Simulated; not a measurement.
Computed results, one entry a study.

**Slab bands of 3 layers of Pb on Ag(111)**

The cell holds 11 atoms: 8 Ag and 3 Pb. Cell: a = 2.892 Å, b = 2.892 Å, c = 41.614 Å, α = 90.0°, β = 90.0°, γ = 60.0°. Vacuum lies along c.

| Item | Value |
| --- | --- |
| method | plane-wave DFT, PBE, built-in PAW (and 2 further levels or steps) |
| program | unnamed code |
| settings of one run | cutoff 420 eV, 18×18×1 k-mesh, Fermi-Dirac occupations, smearing width 0.05 eV, surface 3 layers of Pb on Ag(111), PAW set soft 2 |
| cost | 5 runs, 25 min in all on 4 threads of Intel Xeon Platinum 8375C at 2.90GHz (Ice Lake), shared host (the runs of this entry) |
| notes | The program’s warnings: vacuum density over bound and xc potential rough in thin density. In a stack or overlayer this thin such levels are confined to a layer and are no surface states in the usual sense. Levels are listed where the outer two layers of both faces together hold 0.3 more of the projected weight than an even spread would give them (0.9 at most); these levels are without spin-orbit coupling; free-electron-like surface states are only partly caught by such projections, and levels that are merely confined by the slab can pass too. The in-plane lattice is held at a typed value, so part of the relaxation answers the strain against the functional’s own lattice constant. Image-potential states are missing at this level, since the potential falls off too fast in the vacuum. |
| work function, upper face | 3.83 eV |
| work function, lower face | 4.47 eV |
| largest split over 2k that stays linear in k | 0.0733 eV Å |
| level with weight on the outer layers nearest the Fermi level at the zone centre | -2.01 eV |
| level with weight on the outer layers nearest the Fermi level at K | -1.55 eV |
| level with weight on the outer layers nearest the Fermi level at M | 1.20 eV |

6 levels at the symmetry points, from 3 eV under the Fermi level to 2.0 eV over it, pass the bound for weight on the outer layers; the nearest lies at +1.20 eV at M. Atoms moved by up to 3.4 Å in the relaxation, so the end structure is to be read from its coordinates and not from the name.

[Hosts, paths, dates, database ids (printed as entryN), source tags and the programs' standing remarks are cut or masked in the printed files.]

[Maps of the electrostatic potential energy from the program leave out the sawtooth potential of an applied field or a dipole correction, so their vacuum need not be flat; planar profiles and work functions include it.]
